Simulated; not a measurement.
## Puckered SnSe monolayer in a perpendicular field

Wanted: the out-of-plane response of the puckered SnSe monolayer. A positive field points along +c.

Program: an electronic-structure code. Level of theory: plane-wave DFT, PBE-D3(BJ), built-in PAW (set soft_1); PAW set soft_1, in the first sound run; inputs show where later runs differ. Results are calculated unless marked as measured.

Most raw output is cut from this account.

## Step 1: The starting structure

The cell holds 4 atoms: 2 Sn and 2 Se. Its edges and angles: a = 4.400 Å, b = 4.290 Å, c = 36.594 Å, α = 90.0°, β = 90.0°, γ = 90.0°. Vacuum lies along c.

## Step 2: Relaxing the slab

The starting cell is a guess, so the in-plane lattice and the atoms are relaxed first, with the slab cut off from its images along the normal.

input.yaml

```yaml
crystal:
  lattice:
    - [4.4, 0.0, 0.0]
    - [0.0, 4.29, 0.0]
    - [0.0, 0.0, 36.5935999985]
  atoms:
    - { symbol: Sn, position: [0.06, 0.0, 0.461829391] }
    - { symbol: Se, position: [0.44, 0.5, 0.4645621092] }
    - { symbol: Se, position: [0.94, 0.0, 0.5354378908] }
    - { symbol: Sn, position: [0.56, 0.5, 0.538170609] }
  periodic: [true, true, false]
kpoints:
  mp_grid: { grid: [8, 8, 1] }
hamiltonian:
  xc: pbe
  dispersion: d3bj
  pseudopotentials: { kind: paw, paw: { folder: soft_1 } }
scf:
  occupations: { method: fermi_dirac, width: 0.05 }
  convergence: { dr2_threshold: 1.0e-09 }
relax:
  f_tol: 0.004
  max_steps: 90
  cell: {}
output:
  write_potential: true
  write_density: true
  volumetric_format: npy
```

Run with:

```sh
$ dft run input.yaml --threads 4 --pin off --max-ram 6144MiB --backend cpu --events-out ev --progress --plain --runs-dir out
```

Elapsed: 95 s, on 4 threads of Arm Neoverse V2, shared host; peak memory 1.2 GiB; 6.1 min of CPU time.

Relaxation path:

| step | energy less that of the first step (eV) | largest force component (eV/Å) | volume (Å³) |
| --- | --- | --- | --- |
| 1 | 0.0000 | 0.7008 | 690.74 |
| 2 | -0.1055 | 0.4565 | 695.73 |
| 3 | -0.1545 | 0.0416 | 696.40 |
| 4 | -0.1569 | 0.0221 | 700.29 |
| 5 | -0.1582 | 0.0057 | 702.94 |
| 6 | -0.1584 | 0.0019 | 703.18 |
| 7* | -0.1585 | 0.0019 | 703.18 |

Relaxation steps marked * repeat the geometry before them on a plane-wave basis chosen anew for their cell, so energy and pressure can jump there.

Forces are held to the 4 operations that the run works with; a distortion that breaks them can't arise in this run.

| cell as run | before | after | change |
| --- | --- | --- | --- |
| a (Å) | 4.400 | 4.504 | +2.4 % |
| b (Å) | 4.290 | 4.267 | -0.5 % |

The atoms that moved most (Å, along periodic axes as changes of fractional coordinates times the final cell, across vacuum about the mean position):

| atom | dx | dy | dz | length |
| --- | --- | --- | --- | --- |
| Sn1 | -0.098 | 0.000 | -0.036 | 0.104 |
| Sn4 | -0.098 | 0.000 | 0.036 | 0.104 |
| Se2 | 0.098 | 0.000 | 0.026 | 0.101 |
| Se3 | 0.098 | 0.000 | -0.026 | 0.101 |

The relaxed structure:

```cif
data_structure
_symmetry_space_group_name_H-M 'P 1'
_symmetry_Int_Tables_number 1
_cell_length_a 4.5036
_cell_length_b 4.2668
_cell_length_c 36.5936
_cell_angle_alpha 90.000
_cell_angle_beta 90.000
_cell_angle_gamma 90.000
_cell_volume 703.18
loop_
_atom_site_label
_atom_site_type_symbol
_atom_site_fract_x
_atom_site_fract_y
_atom_site_fract_z
_atom_site_occupancy
Sn1 Sn 0.03831 0.00000 0.46086 1
Se2 Se 0.46169 0.50000 0.46527 1
Se3 Se 0.96169 0.00000 0.53473 1
Sn4 Sn 0.53831 0.50000 0.53914 1
```

The lattice constant a goes from 4.400 to 4.504 Å.

## Step 3: Atoms held, field 0

A sawtooth potential applies the field, turning back in the middle of the vacuum. With the dipole correction the typed value is the field outside the slab. The induced dipole is small, so the SCF threshold is tight.

The cell differs from the one that the last finished run ended in (c 36.594 → 20.865 Å).

input.yaml

```yaml
crystal:
  lattice:
    - [4.5035973635, 0.0, 0.0]
    - [0.0, 4.2668023687, 0.0]
    - [0.0, 0.0, 20.8647212864]
  atoms:
    - { symbol: Sn, position: [0.0383141056, 0.0, 0.4313501185] }
    - { symbol: Se, position: [0.4616858944, 0.5, 0.4390840818] }
    - { symbol: Se, position: [0.9616858944, 0.0, 0.5609159182] }
    - { symbol: Sn, position: [0.5383141056, 0.5, 0.5686498815] }
kpoints:
  mp_grid: { grid: [10, 10, 1] }
  band_path:
    path:
      - [0, 0, 0]
      - [0.5, 0, 0]
      - [0.5, 0.5, 0]
      - [0, 0, 0]
      - [0, 0.5, 0]
      - [0.5, 0.5, 0]
    npoints: 16
hamiltonian:
  xc: pbe
  dispersion: d3bj
  pseudopotentials: { kind: paw, paw: { folder: soft_1 } }
scf:
  occupations: { method: fermi_dirac, width: 0.02585 }
  convergence: { dr2_threshold: 1.0e-10 }
efield:
  axis: 3
  dipole_correction: true
  ramp_position: 0.97
  ramp_width: 0.06
  amplitude: 0
output:
  dos: { projected: true, e_range: [-6, 5] }
  bader: true
  write_potential: true
  write_density: true
  volumetric_format: npy
  elf: true
```

It took 31 s on 4 threads; peak memory 1.1 GiB.

This step gave:

* gap on the k-mesh: 1.151 eV
* dipole along the normal: 1.74e-6 e·Å
* gap along the path: 1.145 eV
* smallest direct gap along the path: 1.181 eV
* ionisation energy, upper face: 4.484 eV
* electron affinity, upper face: 3.339 eV
* gap, the smaller of path and mesh: 1.145 eV

Running mean over a fixed 2.8 Å (it still follows the layers) of the planar mean; the ramp of the sawtooth is left out. Electron's electrostatic potential energy less the Fermi level against z:

| z (Å) | electron's electrostatic potential energy less the Fermi level (eV) |
| --- | --- |
| 2.90 | 3.91 |
| 3.33 | 3.91 |
| 3.77 | 3.91 |
| 4.06 | 3.91 |
| 4.49 | 3.91 |
| 4.93 | 3.91 |
| 5.36 | 3.90 |
| 5.80 | 3.88 |
| 6.09 | 3.83 |
| 6.52 | 3.64 |
| 6.95 | 2.99 |
| 7.39 | 1.60 |
| 7.82 | 0.137 |
| 8.26 | -1.37 |
| 8.55 | -2.14 |
| 8.98 | -2.58 |
| 9.42 | -2.70 |
| 9.85 | -2.80 |
| 10.29 | -2.84 |
| 10.58 | -2.84 |
| 11.01 | -2.80 |
| 11.45 | -2.70 |
| 11.88 | -2.58 |
| 12.32 | -2.14 |
| 12.61 | -1.37 |
| 13.04 | 0.137 |
| 13.48 | 1.60 |
| 13.91 | 2.99 |
| 14.34 | 3.64 |
| 14.78 | 3.83 |
| 15.07 | 3.88 |
| 15.50 | 3.90 |
| 15.94 | 3.91 |
| 16.37 | 3.91 |
| 16.81 | 3.91 |
| 17.10 | 3.91 |
| 17.53 | 3.91 |
| 17.97 | 3.91 |

The density of states has structure finer than the step of the table below, so its rows give means over 0.2 eV, whole bins alone (the curve runs from -6 to 2.46 eV). Peaks (eV: height): -3.49: 5.90, -2.50: 4.52, -2.22: 7.11, -2.09: 6.00, -1.31: 5.33, -1.04: 5.70, 1.17: 6.43.

Density of states against energy, zero at the Fermi level of the run, which the smearing sets inside the gap; means over each step:

| energy (eV) | density of states (states/eV a cell) |
| --- | --- |
| -5.8 | 0.422 |
| -5.6 | 0.0832 |
| -5.4 | 0 |
| -5.2 | 0 |
| -5.0 | 0 |
| -4.8 | 0.635 |
| -4.6 | 1.39 |
| -4.4 | 1.22 |
| -4.2 | 1.35 |
| -4.0 | 2.00 |
| -3.8 | 2.74 |
| -3.6 | 4.45 |
| -3.4 | 4.64 |
| -3.2 | 3.52 |
| -3.0 | 3.27 |
| -2.8 | 2.80 |
| -2.6 | 3.62 |
| -2.4 | 4.16 |
| -2.2 | 5.69 |
| -2.0 | 2.55 |
| -1.8 | 1.72 |
| -1.6 | 1.91 |
| -1.4 | 3.27 |
| -1.2 | 4.17 |
| -1.0 | 4.42 |
| -0.8 | 0.458 |
| -0.6 | 0.0801 |
| -0.4 | 0 |
| -0.2 | 0 |
| 0.0 | 0 |
| 0.2 | 0 |
| 0.4 | 0 |
| 0.6 | 0.0859 |
| 0.8 | 0.648 |
| 1.0 | 2.52 |
| 1.2 | 4.79 |
| 1.4 | 2.09 |
| 1.6 | 2.60 |
| 1.8 | 2.65 |
| 2.0 | 3.93 |
| 2.2 | 3.47 |

Projected DOS per atom over height of the atomic layer and energy from the Fermi level. Layers: SnSe SnSe from below.

Ten even steps from '_' (0.00 states/eV) to '@' (1.19 states/eV), each cell a mean:
```
****
****
====
####
____
____
____
____
::::
@@@@
====
++++
@@@@
****
####
@@@@
++++
::::
::::
____
____
____
```
Columns: height of the atomic layer (Å) from 9.08 to 11.8; rows upwards: energy from the Fermi level (eV) from -5.96 to 2.41.

Electronic bands along the path, in eV, zero at the Fermi level of the run, which the smearing sets inside the gap:

| point | band 27 | band 28 | band 29 | band 30 | band 31 | band 32 | band 33 | band 34 |
| --- | --- | --- | --- | --- | --- | --- | --- | --- |
| Γ | -3.40 | -2.21 | -2.20 | -0.90 | 0.96 | 2.58 | 3.02 | 3.31 |
| halfway | -2.82 | -2.06 | -1.29 | -1.21 | 1.34 | 1.48 | 2.38 | 2.53 |
| X | -2.26 | -2.26 | -0.91 | -0.91 | 0.96 | 0.96 | 1.93 | 1.93 |
| halfway | -2.79 | -2.79 | -1.80 | -1.80 | 2.05 | 2.05 | 3.02 | 3.02 |
| S | -3.68 | -3.68 | -2.09 | -2.09 | 2.68 | 2.68 | 4.04 | 4.04 |
| halfway | -3.01 | -2.08 | -1.71 | -0.94 | 1.11 | 1.89 | 1.92 | 3.31 |
| Γ | -3.40 | -2.21 | -2.20 | -0.90 | 0.96 | 2.58 | 3.02 | 3.31 |
| halfway | -2.92 | -2.13 | -1.40 | -1.20 | 1.31 | 1.50 | 2.22 | 2.74 |
| Y | -2.31 | -2.31 | -1.14 | -1.14 | 0.85 | 0.85 | 1.70 | 1.70 |
| halfway | -2.90 | -2.90 | -1.90 | -1.90 | 1.93 | 1.93 | 2.93 | 2.93 |
| S | -3.68 | -3.68 | -2.09 | -2.09 | 2.68 | 2.68 | 4.04 | 4.04 |

ELF in the ca plane at fractional y = 0.000, with atoms of Sn and Se within 0.2 Å of it. It is the smooth field of the valence electrons, not physical close to the nuclei.

Values, 7 rows by 16 columns, each cell a mean:
```
0.00 0.00 0.00 0.00 0.02 0.32 0.77 0.38 0.20 0.53 0.47 0.64 0.54 0.07 0.00 0.00
0.00 0.00 0.00 0.00 0.00 0.07 0.42 0.50 0.30 0.35 0.71 0.69 0.28 0.02 0.00 0.00
0.00 0.00 0.00 0.00 0.00 0.00 0.03 0.10 0.08 0.09 0.37 0.29 0.05 0.00 0.00 0.00
0.00 0.00 0.00 0.00 0.00 0.00 0.01 0.05 0.06 0.03 0.06 0.05 0.01 0.00 0.00 0.00
0.00 0.00 0.00 0.00 0.00 0.01 0.11 0.22 0.19 0.10 0.24 0.22 0.04 0.00 0.00 0.00
0.00 0.00 0.00 0.00 0.01 0.12 0.51 0.34 0.21 0.33 0.71 0.74 0.31 0.02 0.00 0.00
0.00 0.00 0.00 0.00 0.02 0.35 0.74 0.23 0.07 0.51 0.58 0.73 0.57 0.07 0.00 0.00
```
Columns run along c (16.0 Å, from fractional 0.05 to 0.82 of the cell), rows up along a (4.5 Å). Atoms in or near the plane, at fractional coordinates: Sn at (0.43, 0.04), Se at (0.56, 0.96).

Valence density in the ca plane at fractional y = 0.000, with atoms of Sn and Se within 0.2 Å of it. It is the smooth field of the valence electrons, not physical close to the nuclei.

Ten steps, logarithmic in the rise over the least value, from '0' (0 e/Å³) to '9' (37 e/Å³), each cell a mean:
```
00000000000000000001356521126995200000000000
00000000000000000000123210113653100000000000
00000000000000000000011000011221100000000000
00000000000000000000000000000110000000000000
00000000000000000000000000000000000000000000
00000000000000000000000000000000000000000000
00000000000000000000000000000000000000000000
00000000000000000000000000000000000000000000
00000000000000000000011100000000000000000000
00000000000000000001234310011111000000000000
00000000000000000001367631112432100000000000
00000000000000000001467641125884200000000000
```
Columns run along c (16.0 Å, from fractional 0.05 to 0.82 of the cell), rows up along a (4.5 Å). Atoms in or near the plane, at fractional coordinates: Sn at (0.43, 0.04), Se at (0.56, 0.96).

Electrostatic potential energy in the ca plane at fractional y = 0.000, with atoms of Sn and Se within 0.2 Å of it. With pseudopotentials it is smooth inside the atoms' cores, unlike the true potential.

Values in eV, 7 rows by 16 columns, each cell a mean:
```
  4   4   4   4   3   3   2 -14 -16  -5  -8 -10   2   4   4   4
  4   4   4   4   4   3   3  -2  -5   1  -9  -6   3   4   4   4
  4   4   4   4   4   4   3   3   2   3   2   2   3   3   3   4
  4   4   4   4   4   3   3   3   2   3   3   3   3   3   3   4
  4   4   4   4   3   3   3  -1  -3   2   2   3   3   4   4   4
  4   4   4   3   3   3   1 -13 -17  -2  -6  -3   3   4   4   4
  4   4   4   3   3   3   1 -12  -7  -8 -11 -11   3   4   4   4
```
Columns run along c (16.0 Å, from fractional 0.05 to 0.82 of the cell; values clipped at the 3rd and 97th percentile), rows up along a (4.5 Å). Atoms in or near the plane, at fractional coordinates: Sn at (0.43, 0.04), Se at (0.56, 0.96).

The gap is 1.15 eV, with the valence edge 4.48 eV and the conduction edge 3.34 eV under the upper vacuum level.

## Step 4: Atoms held, field 0.1 V/Å

Changes to input.yaml since step 3:

```diff
@@ -31,8 +31,6 @@
   dipole_correction: true
-  ramp_position: 0.97
-  ramp_width: 0.06
-  amplitude: 0
+  ramp_position: 0.9564
+  ramp_width: 0.0872
+  amplitude: 0.1
 output:
-  dos: { projected: true, e_range: [-6, 5] }
-  bader: true
   write_potential: true
@@ -40,2 +38 @@
   volumetric_format: npy
-  elf: true
```

Wall time 23 s (4 threads); peak memory 0.96 GiB.

The dipole is 0.0582 e·Å, and the gap 1.145 eV.

## Step 5: Atoms held, field -0.1 V/Å

Changes to input.yaml since step 4:

```diff
@@ -33,3 +33,3 @@
   ramp_width: 0.0872
-  amplitude: 0.1
+  amplitude: -0.1
 output:
```

Run time: 23 s. Hardware: 4 threads; peak memory 0.96 GiB.

The dipole is -0.0582 e·Å, and the gap 1.145 eV.

## Step 6: Single point, field 0.2 V/Å

Changes to input.yaml since step 5:

```diff
@@ -33,3 +33,3 @@
   ramp_width: 0.0872
-  amplitude: -0.1
+  amplitude: 0.2
 output:
```

Elapsed: 23 s, on 4 threads; peak memory 0.96 GiB; 92 s of CPU time.

The dipole is 0.117 e·Å, and the gap 1.145 eV.

## Step 7: Atoms held, field -0.2 V/Å

Changes to input.yaml since step 6:

```diff
@@ -33,3 +33,3 @@
   ramp_width: 0.0872
-  amplitude: 0.2
+  amplitude: -0.2
 output:
```

Run time: 23 s. Hardware: 4 threads; peak memory 0.96 GiB.

The dipole is -0.117 e·Å, and the gap 1.145 eV.

## Step 8: Atoms held, field 0.35 V/Å

Changes to input.yaml since step 7:

```diff
@@ -31,6 +31,8 @@
   dipole_correction: true
-  ramp_position: 0.9564
-  ramp_width: 0.0872
-  amplitude: -0.2
+  ramp_position: 0.9283
+  ramp_width: 0.1434
+  amplitude: 0.35
 output:
+  dos: { projected: true, e_range: [-6, 5] }
+  bader: true
   write_potential: true
@@ -38 +40,2 @@
   volumetric_format: npy
+  elf: true
```

The job ended after 30 s (4 threads; peak memory 1.1 GiB).

The dipole is 0.204 e·Å, and the gap 1.143 eV.

## Step 9: Response, atoms held

This step: plane-wave DFT, PBE-D3(BJ), built-in PAW (set soft_1); response to a field along the normal, atoms held; PAW set soft_1.

The dipoles give the slope, and the difference of two potentials shows where the field is screened.

This step gave:

```yaml
equivalent_conductor_thickness_p_eps_0ae: 5.485 Å
distance_between_the_outer_atoms: 2.865 Å
```

Dipole of the cell against applied field:

| applied field (V/Å) | dipole of the cell (e·Å) |
| --- | --- |
| -0.200 | -0.117 |
| -0.100 | -0.0582 |
| 0.000 | 1.7e-6 |
| 0.100 | 0.0582 |
| 0.200 | 0.117 |
| 0.350 | 0.204 |

Local field over the applied field, running mean. From the potentials at -0.1 and 0.1 V/Å; running mean over 2.5 Å. The local field over applied field by z:

| z (Å) | local field over applied field |
| --- | --- |
| 4.06 | 0.999 |
| 4.35 | 0.998 |
| 4.78 | 0.996 |
| 5.07 | 0.992 |
| 5.51 | 0.981 |
| 5.80 | 0.966 |
| 6.09 | 0.941 |
| 6.52 | 0.872 |
| 6.81 | 0.799 |
| 7.10 | 0.704 |
| 7.53 | 0.539 |
| 7.82 | 0.430 |
| 8.26 | 0.285 |
| 8.55 | 0.202 |
| 8.84 | 0.131 |
| 9.27 | 0.0596 |
| 9.56 | 0.0412 |
| 9.85 | 0.0423 |
| 10.29 | 0.0544 |
| 10.58 | 0.0544 |
| 11.01 | 0.0423 |
| 11.30 | 0.0412 |
| 11.59 | 0.0596 |
| 12.03 | 0.131 |
| 12.32 | 0.202 |
| 12.61 | 0.285 |
| 13.04 | 0.430 |
| 13.33 | 0.539 |
| 13.76 | 0.704 |
| 14.05 | 0.799 |
| 14.34 | 0.872 |
| 14.78 | 0.941 |
| 15.07 | 0.966 |
| 15.36 | 0.981 |
| 15.79 | 0.992 |
| 16.08 | 0.996 |
| 16.52 | 0.998 |
| 16.81 | 0.999 |

Electrons, planar mean, per unit field. Induced electron density against z:

| z (Å) | induced electron density (e/Å³ per V/Å) |
| --- | --- |
| 4.06 | 3.5e-6 |
| 4.35 | 6.7e-6 |
| 4.78 | 1.8e-5 |
| 5.07 | 3.4e-5 |
| 5.51 | 8.8e-5 |
| 5.80 | 1.6e-4 |
| 6.09 | 2.9e-4 |
| 6.52 | 6.7e-4 |
| 6.81 | 0.00113 |
| 7.10 | 0.00182 |
| 7.53 | 0.00324 |
| 7.82 | 0.00396 |
| 8.26 | 0.00307 |
| 8.55 | 0.00118 |
| 8.84 | -3.2e-4 |
| 9.27 | -8.2e-4 |
| 9.56 | -1.4e-4 |
| 9.85 | 6.3e-4 |
| 10.29 | 2.8e-4 |
| 10.58 | -2.8e-4 |
| 11.01 | -6.3e-4 |
| 11.30 | 1.4e-4 |
| 11.59 | 8.2e-4 |
| 12.03 | 3.2e-4 |
| 12.32 | -0.00118 |
| 12.61 | -0.00307 |
| 13.04 | -0.00396 |
| 13.33 | -0.00324 |
| 13.76 | -0.00182 |
| 14.05 | -0.00113 |
| 14.34 | -6.7e-4 |
| 14.78 | -2.9e-4 |
| 15.07 | -1.6e-4 |
| 15.36 | -8.8e-5 |
| 15.79 | -3.4e-5 |
| 16.08 | -1.8e-5 |
| 16.52 | -6.7e-6 |
| 16.81 | -3.5e-6 |

The smaller of the gaps on the path and on the k-mesh, counted as 0 under 0.03 eV. The gap stays at 1.14 eV for applied field from -0.2 to 0.35 V/Å.

By hand: between -0.1 and 0.1 V/Å the dipole changes by 0.1165 e·Å, a slope of 0.5825 e·Å²/V. A perfect conductor of thickness t has p = ε₀AEt, so t = 180.95 × 0.5825 / 19.216 = 5.48 Å (e/ε₀ = 180.95 V·Å, A in Å²).

The induced dipole is that of a conductor 5.48 Å thick.

## Step 10: Field on, atoms free, field 0.1 V/Å

This step: plane-wave DFT, PBE-D3(BJ), built-in PAW (set soft_1); PAW set soft_1.

Now the atoms may follow the field. A weak field makes forces of meV/Å to tens of meV/Å, so the force tolerance is set well below the usual one.

input.yaml, the sections that differ from step 8:

```yaml
kpoints:
  mp_grid: { grid: [8, 8, 1] }
efield:
  axis: 3
  dipole_correction: true
  ramp_position: 0.9564
  ramp_width: 0.0872
  amplitude: 0.1
relax:
  f_tol: 0.001
  max_steps: 60
output:
  write_potential: true
  write_density: true
  volumetric_format: npy
# crystal, hamiltonian, scf: as in step 8
```

The job ended after 18 s (4 threads; peak memory 0.77 GiB).

No atom moved by 0.005 Å in the relaxation.

This step gave:

| Quantity | Value |
| --- | --- |
| gap on the k-mesh | 1.244 eV |
| dipole along the normal | 0.06012 e·Å |

The relaxation took 3 steps and lowered the energy by 9.7e-5 eV; the largest force on the free atoms ends at 7.8e-4 eV/Å.

The dipole is 0.0601 e·Å, and the gap on the mesh 1.244 eV.

## Step 11: Relaxing in the field, field -0.1 V/Å

The opposite sign, again from the field-free geometry; the difference of the two cancels what relaxes without a field.

Changes to input.yaml since step 10:

```diff
@@ -24,3 +24,3 @@
   ramp_width: 0.0872
-  amplitude: 0.1
+  amplitude: -0.1
 relax:
```

The job ended after 18 s (4 threads; peak memory 0.77 GiB).

No atom moved by 0.005 Å in the relaxation.

Numbers from this step:

| Item | Value |
| --- | --- |
| dipole along the normal | -0.06012 e·Å |

The relaxation took 3 steps and lowered the energy by 9.7e-5 eV; the largest force on the free atoms ends at 7.8e-4 eV/Å.

The dipole is -0.0601 e·Å, and the gap on the mesh 1.244 eV.

## Step 12: Response, atoms relaxed

This step: plane-wave DFT, PBE-D3(BJ), built-in PAW (set soft_1); response to a field along the normal, atoms relaxed; PAW set soft_1.

The same analysis on the two relaxed runs holds the ionic part too; their mesh is coarser, so small differences from the held value can come from that.

Numbers from this step:

```yaml
equivalent_conductor_thickness_p_eps_0ae: 5.661 Å
distance_between_the_outer_atoms: 2.867 Å
```

Table of dipole of the cell by applied field:

| applied field (V/Å) | dipole of the cell (e·Å) |
| --- | --- |
| -0.1000 | -0.0601 |
| 0.1000 | 0.0601 |

[end of part 1 of 2]

[Logs are printed without paths, hosts, clocks, repeated set-up lines and the standing remarks that a program may print on its own settings, such as how far it seeks lower states.]

[Hosts, paths, dates, database ids (printed as entryN), source tags and the programs' standing remarks are cut or masked in the printed files.]

[Maps of the electrostatic potential energy from the program leave out the sawtooth potential of an applied field or a dipole correction, so their vacuum need not be flat; planar profiles and work functions include it.]
